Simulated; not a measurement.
## Fluorite-type ZrO2, displaced supercell (96 atoms): a reference run and its variants

The cell holds 96 atoms: 32 Zr and 64 O. Cell: a = 10.140 Å, b = 10.140 Å, c = 10.140 Å, α = 90.0°, β = 90.0°, γ = 90.0°. It derives from ZrO2 (fluorite-type), repeated 2×2×2. Fluorite-type ZrO2 (a = 5.07 Å), 2 x 2 x 2 conventional cells; every coordinate displaced by a Gaussian of 0.09 Å.

Geometry: as built.

Reference run: Kohn-Sham DFT, PBE, PAW (set soft_2), plane waves, cutoff 420 eV, Γ point, fermi-dirac smearing of 0.025 eV.

```
r.m.s. force component                           : 1.629 eV/Å
pressure                                         : 15.73 GPa
gap (highest filled to lowest empty level) : 2.63 eV
SCF cycles                                       : 10
time                                             : 27 s on 4 threads of Arm Neoverse V2, shared host
```

**Question.** The same geometry is run again with each of these changes. How far do the results move, and how long does each run take?
- functional HSE06
- functional r2SCAN (500 eV)
- functional LDA
- functional PBE0
- functional PBEsol
- functional B3LYP
- scf.occupations.width = 0.3

Each row is set against the plane-wave reference (Kohn-Sham DFT, PBE, PAW (set soft_2), plane waves; r.m.s. force component 1.63 eV/Å). Energies are set beside the reference only for runs with its functional, potentials and electron count. Times are for 4 threads of Arm Neoverse V2, shared host. The reference's time includes grids, which some other runs skip.

| run | Δ force, r.m.s. (meV/Å) | share of r.m.s. force (%) | Δ energy (meV/atom) | Δ pressure (GPa) | Δ gap (eV) | cycles | time | host memory (GiB) |
| --- | --- | --- | --- | --- | --- | --- | --- | --- |
| reference | - | - | - | - | - | 10 | 27 s | 1.6 |
| functional HSE06 | 109 | 6.71 | - | -6.66 | 1.43 | 20 | 6.2 min | 4.2 |
| functional r2SCAN (500 eV) | 82.7 | 5.07 | - | -3.58 | 0.376 | 9 | 43 s | 3.1 |
| functional LDA | 88.7 | 5.45 | - | -13.4 | -0.0989 | 10 | 23 s | 1.5 |
| functional PBE0 | 113 | 6.92 | - | -6.53 | 2.19 | 20 | 6.4 min | 4.2 |
| functional PBEsol | 54.1 | 3.32 | - | -7.62 | -0.0596 | 10 | 24 s | 1.6 |
| functional B3LYP | 139 | 8.52 | - | 0.642 | 1.78 | 22 | 6.3 min | 4.2 |
| scf.occupations.width = 0.3 | 22.7 | 1.39 | -0.868 | 0.0622 | 0.0524 | 10 | 26 s | 1.7 |

Among the changes of functional, dispersion, potentials or spin set against this reference, functional B3LYP moves the forces most, by 139 meV/Å r.m.s. (8.5 %). The setting scf.occupations.width = 0.3 changes forces by 23 meV/Å r.m.s. The gap changes by +1.43 eV with HSE06. 

[Logs are printed without paths, hosts, clocks, repeated set-up lines and the standing remarks that a program may print on its own settings, such as how far it seeks lower states.]

[Hosts, paths, dates, database ids (printed as entryN), source tags and the programs' standing remarks are cut or masked in the printed files.]
